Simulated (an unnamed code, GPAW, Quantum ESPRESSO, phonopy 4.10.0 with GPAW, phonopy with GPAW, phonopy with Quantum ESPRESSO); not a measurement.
# BeSi3 (Pm-3m): converging finite-displacement phonons, part 2 of 2

Aim: how the phonons of BeSi3 (Pm-3m) from displaced cells move with one setting.

Quantum ESPRESSO 7.5; DFT LDA, plane waves, GBRV ultrasoft pseudopotentials (first level; the others are named where they enter).

So far, highest optical zone-centre mode (no LO-TO term) (cm⁻¹): step 5 (from forces to phonons, Quantum ESPRESSO LDA (own cell)) 348; step 7 (from forces to phonons, cutoff 800 eV, LDA, phonopy 4.10.0 with GPAW) 351; step 10 (force constants by phonopy, cutoff 200 eV, LDA, phonopy 4.10.0 with GPAW) 351; step 13 (force constants by phonopy, cutoff 300 eV, LDA, phonopy 4.10.0 with GPAW) 352; step 16 (from forces to phonons, cutoff 400 eV, LDA, phonopy 4.10.0 with GPAW) 352.

The structure was built from a prototype and need not be the compound's stable phase.

## 18. Displaced cells, cutoff 550 eV

File forces.py:

```python
import os
import numpy as np
from ase.io import read, write
from gpaw import GPAW, PW, FermiDirac
from glob import glob
from ase.parallel import parprint, world

def calculator(label):
    return GPAW(mode=PW(550), xc='LDA', kpts={'size': (12, 12, 12), 'gamma': True}, occupations=FermiDirac(0.1),
                convergence={'forces': 1e-4, 'density': 1e-7}, maxiter=200, txt=label + '.txt')

forces = []
for name in sorted(glob('POSCAR-*')):
    atoms = read(name, format='vasp')
    atoms.calc = calculator(name.replace('POSCAR', 'disp'))
    forces.append(atoms.get_forces())
    parprint(name, 'energy', round(atoms.get_potential_energy(), 6), 'eV  largest force', round(float(abs(forces[-1]).max()), 5), 'eV/A', flush=True)
if world.rank == 0:
    np.save('forces.npy', np.array(forces))
```

File POSCAR:

```
Be Si
 1.0000000000000000
     3.6646320999999995    0.0000000000000000    0.0000000000000000
     0.0000000000000000    3.6646320999999995    0.0000000000000000
     0.0000000000000000    0.0000000000000000    3.6646320999999995
 Be  Si 
   1   3
Direct
  0.0000000000000000  0.0000000000000000  0.0000000000000000
  0.0000000000000000  0.5000000000000000  0.5000000000000000
  0.5000000000000000  0.0000000000000000  0.5000000000000000
  0.5000000000000000  0.5000000000000000  0.0000000000000000
```

File displace.py:

```python
import phonopy
from phonopy.interface.calculator import read_crystal_structure, write_supercells_with_displacements

cell, info = read_crystal_structure('POSCAR', interface_mode='vasp')
ph = phonopy.Phonopy(cell, supercell_matrix=[1, 1, 1], primitive_matrix='P')
ph.generate_displacements(distance=0.02)
write_supercells_with_displacements('vasp', ph.supercell, ph.supercells_with_displacements)
ph.save('phonopy_disp.yaml')
print(len(ph.supercells_with_displacements), 'displaced supercells of', len(ph.supercell), 'atoms')
```

On the command line:

```console
$ python displace.py
$ mpirun -n 4 gpaw python forces.py
```

The largest force components lie between 0.047 and 0.068 eV/Å.

## 19. From forces to phonons, cutoff 550 eV

File phonons.py:

```python
import numpy as np
import phonopy

ph = phonopy.load('phonopy_disp.yaml', produce_fc=False, is_nac=False)
f = np.load('forces.npy')
ph.forces = f - f.mean(axis=1, keepdims=True)
ph.produce_force_constants()
ph.symmetrize_force_constants()
ph.run_qpoints([[0, 0, 0]])
print('THz', np.round(ph.qpoints.frequencies[0], 3))
ph.set_irreps([0, 0, 0], degeneracy_tolerance=0.05)
ph.show_irreps()
```

On the command line:

```console
$ python phonons.py
```

The highest optical mode goes from 348 cm⁻¹ in the first run to 351 cm⁻¹ in the same cell.

## 20. The two compared: Quantum ESPRESSO LDA GBRV ultrasoft 45 (own cell) and GPAW LDA 550

Worked out from the results:

```
root-mean-square difference : 2.85 cm⁻¹
largest difference          : 3.61 cm⁻¹
```

Optical modes, paired by symmetry label. Frequencies side by side, by row:

```
q (reciprocal lattice)  mode  Quantum ESPRESSO LDA GBRV ultrasoft 45 (own cell) (cm⁻¹)  GPAW LDA 550 (cm⁻¹)
                 0 0 0     1                                                    -106.8               -103.5
                 0 0 0     2                                                    -106.8               -103.5
                 0 0 0     3                                                    -106.8               -103.5
                 0 0 0     4                                                    -55.14               -54.42
                 0 0 0     5                                                    -55.14               -54.42
                 0 0 0     6                                                    -55.14               -54.42
                 0 0 0    10                                                     347.9                351.5
                 0 0 0    11                                                     347.9                351.5
                 0 0 0    12                                                     347.9                351.5
```

The largest difference on the solved modes is 3.6 cm⁻¹, 1.0 % of the first level's highest frequency, on a mode that goes from 348 to 351 cm⁻¹.

## 21. All levels side by side

Results are set side by side.

Optical modes at the zone centre, no LO-TO term. Levels:

```
                                            level  volume (Å³/atom)  highest (cm⁻¹)  median (cm⁻¹)  lowest optical (cm⁻¹)  imaginary modes
Quantum ESPRESSO LDA GBRV ultrasoft 45 (own cell)              12.3           347.9          -55.1                 -106.8                6
                                     GPAW LDA 800              12.3           351.4          -54.4                 -103.5                6
                                     GPAW LDA 200              12.3           350.7            -55                 -109.7                6
                                     GPAW LDA 300              12.3           351.7          -54.1                 -102.9                6
                                     GPAW LDA 400              12.3           351.5          -54.3                 -103.2                6
                                     GPAW LDA 550              12.3           351.5          -54.4                 -103.5                6
```

The highest mode spans 347.9 to 351.7 cm⁻¹ over the rows.

## 22. Results

- space group after relaxation: Pm-3m
- highest and lowest optical mode, Quantum ESPRESSO LDA GBRV ultrasoft 45 (own cell): 348 and -107 cm⁻¹
- highest and lowest optical mode, GPAW LDA 800: 351 and -104 cm⁻¹
- highest and lowest optical mode, GPAW LDA 200: 351 and -110 cm⁻¹
- highest and lowest optical mode, GPAW LDA 300: 352 and -103 cm⁻¹
- highest and lowest optical mode, GPAW LDA 400: 352 and -103 cm⁻¹
- highest and lowest optical mode, GPAW LDA 550: 352 and -104 cm⁻¹
- highest optical zone-centre mode (no LO-TO term) (first level): 347.9 cm⁻¹

What this shows: Beside GPAW LDA 800, GPAW LDA 300, GPAW LDA 400 and GPAW LDA 550 hold all modes within the tolerance of 3 cm⁻¹, while GPAW LDA 200 moves one by 6.2 cm⁻¹. Against the plane-wave reference GPAW LDA 800 misses by 0.81 % of its highest frequency (root mean square), an offset that the series doesn't resolve (program, basis, potentials). With Quantum ESPRESSO LDA the optical modes of BeSi3 at the zone centre run from 107i to 348 cm⁻¹, so the structure is a saddle point at this level. Every level has imaginary modes at the zone centre, so this structure is a saddle point. All members share one cell. These are harmonic frequencies at zero temperature: anharmonic shifts and linewidths and thermal expansion are left out. In a metal the frequencies hang on the k mesh and the smearing, most of all near Kohn anomalies. The unnamed code's run uses PAW files made for PBE under another functional. The structure is a hypothetical one, built on a prototype. The electrons are smeared by 0.1 eV in the forces, which acts like an electron temperature; in a metal or semimetal, modes can move by several per cent with it and with the k mesh.

[Host names and launcher messages were left out of these logs when they were recorded.]

[Logs are printed without paths, hosts, clocks, repeated set-up lines and the standing remarks that a program may print on its own settings, such as how far it seeks lower states.]

[Hosts, paths, dates, database ids (printed as entryN), source tags and the programs' standing remarks are cut or masked in the printed files.]
